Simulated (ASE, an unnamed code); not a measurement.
# How settings change the result for rock-salt NiO, an end member of the MnO–NiO series (512 atoms), part 2 of 3

Aim: see how far forces, energy and pressure of rock-salt NiO, an end member of the MnO–NiO series (512 atoms) move when the settings change, and what each change costs. A setting counts as converged where the r.m.s. difference of forces stays under 1 % of the r.m.s. force.

unnamed code; Kohn-Sham DFT, PBE, PAW (set soft_2), plane waves.

The cell: 256 Ni and 256 O. Without a Hubbard term or exact exchange, open shells on Ni are likely too delocalised. Only the Γ point is sampled, in a cell whose shortest periodic width is 17 Å.

So far. Step 3 (Dispersion D3(BJ)+ATM): Forces differ from the reference by 3.0 meV/Å r.m.s., 1.5 % of their size; the pressure by -2.7 GPa.

### 4. Functional RPBE

This functional strengthens the gradient correction of exchange, which tends to weaken binding against PBE.

This step: Kohn-Sham DFT, RPBE, PAW (set soft_2), plane waves (unnamed code).

Contents of input.yaml:

```yaml
crystal:
  lattice:
    - [16.708, 0.0, 0.0]
    - [0.0, 16.708, 0.0]
    - [0.0, 0.0, 16.708]
  atoms:
    [... the 512 atom lines of step 2 ...]
magnetization:
  spin_polarized: true
kpoints:
  mp_grid: { grid: [1, 1, 1] }
hamiltonian:
  xc: rpbe
scf:
  occupations: { method: fermi_dirac, width: 0.025 }
output:
  forces: true
  stress: true
  populations: true
  dos:
    method: { smearing: { sigma: 0.08 } }
    de: 0.1
    projected: { site_lists: { Ni: [Ni], O: [O] } }
  eigenvalues: true
```

Launch:

```sh
$ dft run input.yaml --threads 32 --pin off --max-ram 143360MiB --backend cuda --events-out ev --progress --plain --runs-dir out
```

Numbers of over 12 decimals in the logs are rounded to 6 here.

Log:

```text
[...]
GPU FFT provider: cuFFT
GPU libraries: cuBLAS 13.8.1, cuFFT 12.4.0, cuSOLVER 12.3.2
[...]
Crystal: 512 atoms, lattice volume = 4664.160 Å³
Basis set: ecut = 420 eV, 91287 PW (Γ), exchange–correlation on 240×240×240 points (8 copies of the dense FFT grid, shifted against one another)
Bands: 3994, of which v1, the nominal top of the filled ones, is band 3072 counted from 1 (3071 counted from 0)
Symmetry: 1 space group operations
[...]
k-points: 1
[...]
Starting moments: Σ|m| = 512 μB on 256 of 512 sites
[...]
GPU buffer pool allocated for 1728000 grid points (all kernels)
[...]
SCF iter   1: F=—  HF=-1642374.960804 eV  |F-HF|=—  |Δ(HF+E_count)|=         —  Δρ=2.83e-1 (↑2.83e-1 ↓2.72e-1)  dr2=6.95e3  dr2_m=1.24e3  M=-5.433 μB ∫|m|=109.645 μB  β_m=0.30  ethr=3.10e-3
[...]
SCF iter   4: F=—  HF=-1641591.816119 eV  |F-HF|=—  |Δ(HF+E_count)|=    1.62e1  Δρ=6.72e-2 (↑6.33e-2 ↓6.72e-2)  dr2=8.25e2  dr2_m=1.84e1  M=-12.559 μB ∫|m|=329.852 μB  β_m=0.09  ethr=2.40e-3
[...]
SCF iter  17: F=—  HF=-1641617.400475 eV  |F-HF|=—  |Δ(HF+E_count)|=   1.16e-1  Δρ=5.62e-3 (↑5.03e-3 ↓5.62e-3)  dr2=2.54e-1  dr2_m=1.14e0  M=-17.820 μB ∫|m|=420.686 μB  β_m=0.60  ethr=4.29e-5
[...]
spin=Collinear: Resta preconditioning applied to the charge; magnetization (m = ρ↑ − ρ↓) channel mixes plain (no charge-response kernel on spin).
SCF iter  18: F=—  HF=-1641617.618908 eV  |F-HF|=—  |Δ(HF+E_count)|=   2.18e-1  Δρ=4.96e-3 (↑3.90e-3 ↓4.96e-3)  dr2=3.35e-1  dr2_m=7.54e-1  M=-17.651 μB ∫|m|=421.223 μB  β_m=0.80  ethr=4.13e-6
SCF iter  19: F=—  HF=-1641618.131066 eV  |F-HF|=—  |Δ(HF+E_count)|=   5.12e-1  Δρ=4.99e-3 (↑4.99e-3 ↓4.60e-3)  dr2=2.80e0  dr2_m=1.88e-1  M=-17.946 μB ∫|m|=422.098 μB  β_m=0.34  ethr=4.13e-6
[...]
SCF iter  44: F=—  HF=-1641617.720713 eV  |F-HF|=—  |Δ(HF+E_count)|=   6.95e-7  Δρ=1.45e-6 (↑1.27e-6 ↓1.45e-6)  dr2=1.72e-7  dr2_m=3.13e-8  M=-17.949 μB ∫|m|=422.406 μB  β_m=0.50  ethr=5.81e-12
SCF iter  45: F=-1641617.720713 eV  HF=-1641617.720713 eV  |F-HF|=4.03e-8  |Δ(HF+E_count)|=  4.66e-10  Δρ=8.95e-7 (↑8.95e-7 ↓7.54e-7)  dr2=4.97e-8  dr2_m=1.48e-8  M=-17.949 μB ∫|m|=422.406 μB  ethr=1.63e-12
SCF 1 converged in 45 iterations: F = -1641617.720713 eV  dr2 = 4.97e-8
[...]
some or all of what a close reads of its open shells is tried by no SCF: some or all of their fillings by name were not asked, since the model of its bands would take too long in so large a cell. Whether a lower state lies along it is not known (a run that goes on reads the state that it goes on from)
SCF converged after 45 iterations
Magnetization: -17.9487 μB (3063.0256 up, 3080.9744 down)
Absolute magnetization: 422.9406 μB (∫|ρ↑−ρ↓|, with the PAW one-centre terms)
[...]
Per-site moments (μB) at R_I (Å): [(-1.493263, 0.853268), (-0.096292, 0.849977), (1.429082, 0.865393), (-0.00813289, 0.847048), (-1.431407, 0.858348), [...]
Free energy (F): -1641617.720713 eV
[...]
Internal energy: -1641617.709570 eV  (E = F + TS)
E sigma→0 (E₀):  -1641617.715142 eV
Entropy (-TS):   -0.011143 eV (-0.022 meV/atom)
Fermi energy:    14.615065 eV
[...]
Σ components = -1641617.720713   (vs F -1641617.720713, Δ=0.00e0)
--- Forces (eV/Å), atoms counted from 1 ---
[... 512 lines of forces left out ...]
  max |Σ_I F_I| component: 8.86e-5 eV/Å
--- Stress (GPa, compression-positive) ---
       11.139464       0.010911       0.002374
        0.010911      11.174136       0.015106
        0.002375       0.015107      11.181100
  P = ⅓ Tr σ = 11.1649 GPa (111.649 kbar)
--- Band table (eV) ---
[... left out ...]
--- Löwdin populations: 512 sites ---
  site symbol       q [e]    m [muB]
[... 512 lines, one an atom, left out ...]
  spilling = 0.004529 (of n_electrons = 6144.000000)
```

The job ended after 57 s (1 × NVIDIA GB200 with 32 threads of Arm Neoverse V2, shared host; peak memory 5.7 GiB).

That memory is the host's; the program planned up to 64.4 GiB on the GPU.

Forces differ from the reference by 15 meV/Å r.m.s., 7.2 % of their size; the pressure by +6.6 GPa. The magnetic state differs (moment -17.9 against -16.0 μB), so this needn't be the setting's effect alone.

### 5. Cutoff 500 eV

A higher cutoff tests whether the basis of the reference is converged. It goes from 420 to 500 eV.

This step: Kohn-Sham DFT, PBE, PAW (set soft_2), plane waves (unnamed code).

input.yaml: that of step 4 with these lines changed.

```diff
@@ -12,3 +12,3 @@
 hamiltonian:
-  xc: rpbe
+  xc: pbe
 scf:
@@ -20,3 +20,3 @@
   dos:
-    method: { smearing: { sigma: 0.08 } }
+    method: { smearing: { sigma: 0.1 } }
     de: 0.1
@@ -24 +24,3 @@
   eigenvalues: true
+basis:
+  ecutwfc: "500 eV"
```

Log:

```text
[...]
GPU FFT provider: cuFFT
GPU libraries: cuBLAS 13.8.1, cuFFT 12.4.0, cuSOLVER 12.3.2
[...]
Crystal: 512 atoms, lattice volume = 4664.160 Å³
Basis set: ecut = 500 eV, 118265 PW (Γ), exchange–correlation on 250×250×250 points (8 copies of the dense FFT grid, shifted against one another)
Bands: 3994, of which v1, the nominal top of the filled ones, is band 3072 counted from 1 (3071 counted from 0)
Symmetry: 1 space group operations
[...]
k-points: 1
[...]
Starting moments: Σ|m| = 512 μB on 256 of 512 sites
[...]
GPU buffer pool allocated for 1953125 grid points (all kernels)
[...]
SCF iter   1: F=—  HF=-1640644.655228 eV  |F-HF|=—  |Δ(HF+E_count)|=         —  Δρ=2.81e-1 (↑2.81e-1 ↓2.70e-1)  dr2=6.84e3  dr2_m=1.23e3  M=-5.524 μB ∫|m|=110.353 μB  β_m=0.30  ethr=3.10e-3
[...]
SCF iter   4: F=—  HF=-1639868.458363 eV  |F-HF|=—  |Δ(HF+E_count)|=    1.21e1  Δρ=6.74e-2 (↑6.48e-2 ↓6.74e-2)  dr2=8.61e2  dr2_m=1.88e1  M=-11.811 μB ∫|m|=321.134 μB  β_m=0.09  ethr=2.44e-3
[...]
SCF iter  20: F=—  HF=-1639888.609001 eV  |F-HF|=—  |Δ(HF+E_count)|=   8.28e-1  Δρ=2.77e-3 (↑2.77e-3 ↓2.68e-3)  dr2=5.90e-1  dr2_m=1.17e-1  M=-11.854 μB ∫|m|=415.269 μB  β_m=0.51  ethr=2.59e-5
[...]
SCF iter  22: F=—  HF=-1639888.565483 eV  |F-HF|=—  |Δ(HF+E_count)|=   9.59e-3  Δρ=1.24e-3 (↑1.24e-3 ↓1.06e-3)  dr2=7.47e-2  dr2_m=3.77e-2  M=-11.919 μB ∫|m|=415.557 μB  β_m=0.74  ethr=5.29e-6
[...]
SCF iter  35: F=—  HF=-1639888.598002 eV  |F-HF|=—  |Δ(HF+E_count)|=   3.73e-7  Δρ=2.25e-6 (↑2.25e-6 ↓1.82e-6)  dr2=5.37e-7  dr2_m=2.94e-8  M=-11.980 μB ∫|m|=415.622 μB  β_m=0.41  ethr=1.21e-11
SCF iter  36: F=-1639888.598002 eV  HF=-1639888.598002 eV  |F-HF|=5.54e-8  |Δ(HF+E_count)|=   2.84e-8  Δρ=9.79e-7 (↑8.33e-7 ↓9.79e-7)  dr2=7.92e-8  dr2_m=1.37e-8  M=-11.980 μB ∫|m|=415.622 μB  ethr=1.63e-12
SCF 1 converged in 36 iterations: F = -1639888.598002 eV  dr2 = 7.92e-8
[...]
SCF converged after 36 iterations
Magnetization: -11.9802 μB (3066.0099 up, 3077.9901 down)
Absolute magnetization: 416.0202 μB (∫|ρ↑−ρ↓|, with the PAW one-centre terms)
[...]
Per-site moments (μB) at R_I (Å): [(-1.473158, 0.853268), (-0.097325, 0.849977), (1.405032, 0.865393), (-0.00935488, 0.847048), (-1.408093, 0.858348), [...]
Free energy (F): -1639888.598002 eV
[...]
Internal energy: -1639888.577575 eV  (E = F + TS)
E sigma→0 (E₀):  -1639888.587788 eV
Entropy (-TS):   -0.020428 eV (-0.040 meV/atom)
Fermi energy:    14.395453 eV
[...]
Σ components = -1639888.598002   (vs F -1639888.598002, Δ=0.00e0)
--- Forces (eV/Å), atoms counted from 1 ---
[... 512 lines of forces left out ...]
  max |Σ_I F_I| component: 8.54e-5 eV/Å
--- Stress (GPa, compression-positive) ---
        4.480751       0.010376       0.005091
        0.010377       4.517784       0.013766
        0.005093       0.013764       4.521452
  P = ⅓ Tr σ = 4.5067 GPa (45.067 kbar)
--- Band table (eV) ---
[... left out ...]
--- Löwdin populations: 512 sites ---
  site symbol       q [e]    m [muB]
[... 512 lines, one an atom, left out ...]
  spilling = 0.004619 (of n_electrons = 6144.000000)
```

The job ended after 60 s (1 × NVIDIA GB200 with 32 threads; peak memory 5.7 GiB; 2.6 min of CPU time).

That memory is the host's; the program planned up to 79.2 GiB on the GPU.

Forces differ from the reference by 11 meV/Å r.m.s., 5.3 % of their size; the energy by -5.4 meV/atom and the pressure by -0.050 GPa. The magnetic state differs (moment -12.0 against -16.0 μB), so this needn't be the setting's effect alone.

### 6. Functional LDA

LDA has no gradient correction and tends to overbind.

This step: Kohn-Sham DFT, LDA, PAW (set soft_2), plane waves (unnamed code).

input.yaml: that of step 5 with these lines changed.

```diff
@@ -12,3 +12,3 @@
 hamiltonian:
-  xc: pbe
+  xc: lda
 scf:
@@ -24,3 +24 @@
   eigenvalues: true
-basis:
-  ecutwfc: "500 eV"
```

Log:

```text
[...]
GPU FFT provider: cuFFT
GPU libraries: cuBLAS 13.8.1, cuFFT 12.4.0, cuSOLVER 12.3.2
[...]
Crystal: 512 atoms, lattice volume = 4664.160 Å³
Basis set: ecut = 420 eV, 91287 PW (Γ)
Bands: 3994, of which v1, the nominal top of the filled ones, is band 3072 counted from 1 (3071 counted from 0)
Symmetry: 1 space group operations
[...]
k-points: 1
[...]
Starting moments: Σ|m| = 512 μB on 256 of 512 sites
[...]
GPU buffer pool allocated for 1728000 grid points (all kernels)
[...]
SCF iter   1: F=—  HF=-1620579.996011 eV  |F-HF|=—  |Δ(HF+E_count)|=         —  Δρ=2.82e-1 (↑2.82e-1 ↓2.72e-1)  dr2=6.97e3  dr2_m=1.27e3  M=-5.259 μB ∫|m|=105.329 μB  β_m=0.30  ethr=3.10e-3
[...]
SCF iter   4: F=—  HF=-1619748.235531 eV  |F-HF|=—  |Δ(HF+E_count)|=    1.09e1  Δρ=9.67e-2 (↑7.93e-2 ↓9.67e-2)  dr2=1.59e3  dr2_m=4.55e1  M=-4.678 μB ∫|m|=281.116 μB  β_m=0.06  ethr=2.16e-3
[...]
SCF iter  43: F=—  HF=-1619732.057993 eV  |F-HF|=—  |Δ(HF+E_count)|=   9.80e-2  Δρ=5.21e-3 (↑5.21e-3 ↓3.14e-3)  dr2=1.68e0  dr2_m=4.06e-1  M=-0.398 μB ∫|m|=329.348 μB  ethr=1.63e-8
[...]
iteration 43: the SCF's residuals had fallen too slowly under its mixing. It goes on by minimising its free energy, and can end on another state than longer mixing would; under `scf.algorithm: density_mixing` no SCF does so, but by `scf.convergence.dm_fallback`
SCF iter  44: F=—  HF=-1619732.287092 eV  |F-HF|=—  |Δ(HF+E_count)|=   2.29e-1  Δρ=4.38e-3 (↑4.38e-3 ↓4.29e-3)  dr2=3.17e0  dr2_m=3.97e-1  M=0.602 μB ∫|m|=330.331 μB  ethr=1.63e-8
SCF iter  45: F=—  HF=-1619732.419696 eV  |F-HF|=—  |Δ(HF+E_count)|=   1.33e-1  Δρ=3.62e-3 (↑2.04e-3 ↓3.62e-3)  dr2=1.70e0  dr2_m=8.09e-2  M=0.326 μB ∫|m|=331.496 μB  ethr=1.63e-8
[...]
SCF iter  53: F=-1619733.799588 eV  HF=-1619733.799589 eV  |F-HF|=1.51e-8  |Δ(HF+E_count)|=   1.05e-8  Δρ=2.75e-7 (↑2.75e-7 ↓2.72e-7)  dr2=1.53e-8  dr2_m=4.93e-10  M=3.656 μB ∫|m|=343.067 μB  ethr=1.63e-12
SCF iter  54: F=-1619733.799588 eV  HF=-1619733.799589 eV  |F-HF|=1.56e-8  |Δ(HF+E_count)|=  4.66e-10  Δρ=2.69e-7 (↑2.69e-7 ↓2.64e-7)  dr2=1.50e-8  dr2_m=4.80e-10  M=3.656 μB ∫|m|=343.067 μB  ethr=1.00e-12
SCF 1 converged in 54 iterations: F = -1619733.799588 eV  dr2 = 1.50e-8
[...]
SCF converged after 54 iterations
Stability not told: the SCF's own minimisation came to no verdict on its close, and a probe of this close did not settle it; the lowest value that the minimisation read is 4.8e-1 (residual 7.0e-1): no lower mode is shown, and none is ruled out
Magnetization: 3.6565 μB (3073.8282 up, 3070.1718 down)
Absolute magnetization: 343.4876 μB (∫|ρ↑−ρ↓|, with the PAW one-centre terms)
[...]
Per-site moments (μB) at R_I (Å): [(-0.996476, 0.853268), (-0.083559, 0.849977), (1.235595, 0.865393), (-0.017661, 0.847048), (-1.249968, 0.858348), [...]
Free energy (F): -1619733.799588 eV
[...]
Internal energy: -1619733.619237 eV  (E = F + TS)
E sigma→0 (E₀):  -1619733.709413 eV
Entropy (-TS):   -0.180351 eV (-0.352 meV/atom)
Fermi energy:    13.903667 eV
[...]
Σ components = -1619733.799588   (vs F -1619733.799588, Δ=0.00e0)
--- Forces (eV/Å), atoms counted from 1 ---
[... 512 lines of forces left out ...]
  max |Σ_I F_I| component: 2.40e-5 eV/Å
--- Stress (GPa, compression-positive) ---
      -16.337768       0.011013       0.010517
        0.011013     -16.033744      -0.007986
        0.010517      -0.007986     -16.069331
  P = ⅓ Tr σ = -16.1469 GPa (-161.469 kbar)
--- Band table (eV) ---
[... left out ...]
--- Löwdin populations: 512 sites ---
  site symbol       q [e]    m [muB]
[... 512 lines, one an atom, left out ...]
  spilling = 0.004745 (of n_electrons = 6144.000000)
```

Wall time 12 min (1 × NVIDIA GB200 with 32 threads); peak memory 25 GiB; 50 min of CPU time.

That memory is the host's; the program planned up to 64.5 GiB on the GPU.

Forces differ from the reference by 95 meV/Å r.m.s., 47 % of their size; the pressure by -21 GPa. The magnetic state differs (moment 3.7 against -16.0 μB), so this needn't be the setting's effect alone.

### 7. Cutoff 200 eV

The basis is cut, and this run measures the price in accuracy. It goes from 420 to 200 eV.

This step: Kohn-Sham DFT, PBE, PAW (set soft_2), plane waves (unnamed code).

input.yaml, the sections that differ from step 6:

```yaml
hamiltonian:
  xc: pbe
output:
  forces: true
  stress: true
  populations: intrinsic
  dos:
    method: { smearing: { sigma: 0.15 } }
    de: 0.1
    projected: { site_lists: { Ni: [Ni], O: [O] } }
  eigenvalues: true
basis:
  ecutwfc: "200 eV"
# crystal, magnetization, kpoints, scf: as in step 6
```

Log:

```text
Warning: basis.ecutwfc = 200 eV is below the records' recommended 420 eV, and the density's cutoff is lower with it unless basis.ecutrho_ratio is high enough to keep the records' density cutoff: compare with a run at a higher cutoff
[...]
GPU FFT provider: cuFFT
GPU libraries: cuBLAS 13.8.1, cuFFT 12.4.0, cuSOLVER 12.3.2
[...]
Crystal: 512 atoms, lattice volume = 4664.160 Å³
Basis set: ecut = 200 eV, 30047 PW (Γ), exchange–correlation on 160×160×160 points (8 copies of the dense FFT grid, shifted against one another)
Bands: 3994, of which v1, the nominal top of the filled ones, is band 3072 counted from 1 (3071 counted from 0)
Symmetry: 1 space group operations
[...]
k-points: 1
[...]
Starting moments: Σ|m| = 512 μB on 256 of 512 sites
[...]
GPU buffer pool allocated for 512000 grid points (all kernels)
[...]
SCF iter   1: F=—  HF=-1635794.695217 eV  |F-HF|=—  |Δ(HF+E_count)|=         —  Δρ=2.55e-1 (↑2.55e-1 ↓2.49e-1)  dr2=5.56e3  dr2_m=1.32e3  M=-5.216 μB ∫|m|=100.375 μB  β_m=0.30  ethr=3.10e-3
[...]
SCF iter  16: F=—  HF=-1634749.728465 eV  |F-HF|=—  |Δ(HF+E_count)|=   2.09e-1  Δρ=7.29e-3 (↑7.23e-3 ↓7.29e-3)  dr2=5.69e-2  dr2_m=2.24e0  M=3.863 μB ∫|m|=238.745 μB  β_m=0.30  ethr=1.53e-6
[...]
spin-set hold released at iteration 16 (site moments' squared step at or under half its running peak, from the soft ceiling on): the magnetisation degrees of freedom join the quasi-Newton model from the next iteration; the mixer history was flushed
SCF iter  17: F=—  HF=-1634750.022234 eV  |F-HF|=—  |Δ(HF+E_count)|=   2.94e-1  Δρ=7.14e-3 (↑7.14e-3 ↓7.12e-3)  dr2=8.66e-2  dr2_m=2.15e0  M=4.274 μB ∫|m|=240.313 μB  β_m=0.65  ethr=9.26e-7
[...]
SCF iter  84: F=-1634758.768133 eV  HF=-1634758.768133 eV  |F-HF|=1.40e-9  |Δ(HF+E_count)|=  9.31e-10  Δρ=8.16e-8 (↑8.16e-8 ↓6.41e-8)  dr2=2.35e-9  dr2_m=8.73e-11  M=4.231 μB ∫|m|=317.169 μB  ethr=1.00e-12
SCF 1 converged in 84 iterations: F = -1634758.768133 eV  dr2 = 2.35e-9
[...]
SCF converged after 84 iterations
[...]
Magnetization: 4.2312 μB (3074.1156 up, 3069.8844 down)
Absolute magnetization: 317.0000 μB (∫|ρ↑−ρ↓|, with the PAW one-centre terms)
[...]
Per-site moments (μB) at R_I (Å): [(-1.062074, 0.853268), (-0.066822, 0.849977), (1.142367, 0.865393), (-0.00830066, 0.847048), (-1.181099, 0.858348), [...]
Free energy (F): -1634758.768133 eV
[...]
Internal energy: -1634758.503720 eV  (E = F + TS)
E sigma→0 (E₀):  -1634758.635926 eV
Entropy (-TS):   -0.264413 eV (-0.516 meV/atom)
Fermi energy:    13.669703 eV
[...]
--- Forces (eV/Å), atoms counted from 1 ---
[... 512 lines of forces left out ...]
  max |Σ_I F_I| component: 1.54e-1 eV/Å
--- Stress (GPa, compression-positive) ---
      -30.765241      -0.072440      -0.126227
       -0.072440     -30.234917      -0.028025
       -0.126227      -0.028025     -30.851676
  P = ⅓ Tr σ = -30.6173 GPa (-306.173 kbar)
--- Band table (eV) ---
[... left out ...]
--- intrinsic populations: 512 sites ---
  site symbol       q [e]    m [muB]
[... 512 lines, one an atom, left out ...]
  spilling = 0.000000 (of n_electrons = 6144.000000)
```

Run time: 8.3 min. Hardware: 1 × NVIDIA GB200 with 32 threads; peak memory 28 GiB.

That memory is the host's; the program planned up to 33.6 GiB on the GPU.

The program notes that the cutoff lies under the one recommended for these potentials.

Forces differ from the reference by 309 meV/Å r.m.s., 152 % of their size; the energy by +10014 meV/atom and the pressure by -35 GPa. The magnetic state differs (moment 4.2 against -16.0 μB), so this needn't be the setting's effect alone.

### 8. The ladder side by side

Differences are against the plane-wave reference (Kohn-Sham DFT, PBE, PAW (set soft_2), plane waves), whose r.m.s. force component is 0.203 eV/Å. Energies are set beside the reference only for runs with its functional, potentials and electron count. The program adds a Pulay correction for the finite basis to its stress, so pressure follows the cutoff otherwise than in a code without one. Times are for 1 × NVIDIA GB200 with 32 threads of Arm Neoverse V2, shared host. The reference's time includes ELF and grids, which some other runs skip.

```csv
run,"Δ force, r.m.s. (meV/Å)",share of r.m.s. force (%),Δ energy (meV/atom),Δ pressure (GPa),cycles,time,host memory (GiB),planned on the GPU (GiB),moment (μB)
reference,-,-,-,-,45,55 s,5.6,64,-16.0
dispersion D3(BJ)+ATM,3.00,1.48,-,-2.73,45,56 s,5.6,64,-16.0
functional RPBE †,14.5,7.15,-,6.61,45,57 s,5.7,64,-17.9
cutoff 500 eV †,10.7,5.27,-5.40,-0.0498,36,60 s,5.7,79,-12.0
functional LDA †,94.7,46.6,-,-20.7,54,12 min,25,64,3.7
cutoff 200 eV †,309,152,10014,-35.2,84,8.3 min,28,34,4.2
```

† The run ended on another magnetic state or by a fallback minimiser, so its differences needn't be the setting's alone.

### 9. What the reference run shows

The comparisons rest on this run, so its electronic structure is set out here.

Length of the force by element:

```csv
element,coordination,atoms,mean length of the force (eV/Å),spread,least,most
Ni,all,256,0.376,0.145,0.05,0.778
O,all,256,0.267,0.119,0.0432,0.659
```

Intrinsic-atomic-orbital charges by element:

```csv
element,coordination,atoms,mean charge (e),spread,least,most
Ni,all,256,1.02,0.0149,0.982,1.06
O,all,256,-1.02,0.0185,-1.07,-0.986
```

Magnetic moments by element:

```csv
element,coordination,atoms,mean moment (μB),spread,least,most
Ni,all,256,-0.0492,1.42,-1.53,1.50
O,all,256,-0.0107,0.119,-0.299,0.283
```

States in the cell by windows of 1 eV, zero at the Fermi level; some projections on atomic orbitals stand beside the total:

```csv
from (eV),to (eV),total up,total down,Ni d,O p
-18,-9,0.0,0.0,0.0,0.0
-9,-8,3.6,3.7,1.1,4.6
-8,-7,90.7,95.0,29.2,124.3
-7,-6,151.2,149.1,47.1,218.1
-6,-5,272.7,281.2,192.3,345.4
-5,-4,210.2,202.1,119.7,283.6
-4,-3,45.1,42.8,35.0,51.6
-3,-2,210.3,224.7,388.1,39.0
-2,-1,472.7,479.3,819.0,114.5
-1,0,327.5,322.4,519.2,119.1
0,1,109.8,104.4,170.1,33.9
1,2,148.5,140.6,202.7,74.6
2,3,6.7,4.2,6.7,3.6
3,4,15.6,16.1,0.7,6.6
4,5,10.1,9.5,0.1,4.0
```

Between -26 and -18 eV lie 512 more states.

The stored curve holds about 4096 of the 6144 electrons; the rest, give or take the few that broadening carries across the Fermi level, lie in deeper levels below its range.

Not all projections were asked for or kept, so they needn't add up to the total.

(Continued in part 3 of 3.)

[Logs are printed without paths, hosts, clocks, repeated set-up lines and the standing remarks that a program may print on its own settings, such as how far it seeks lower states.]

[Hosts, paths, dates, database ids (printed as entryN), source tags and the programs' standing remarks are cut or masked in the printed files.]
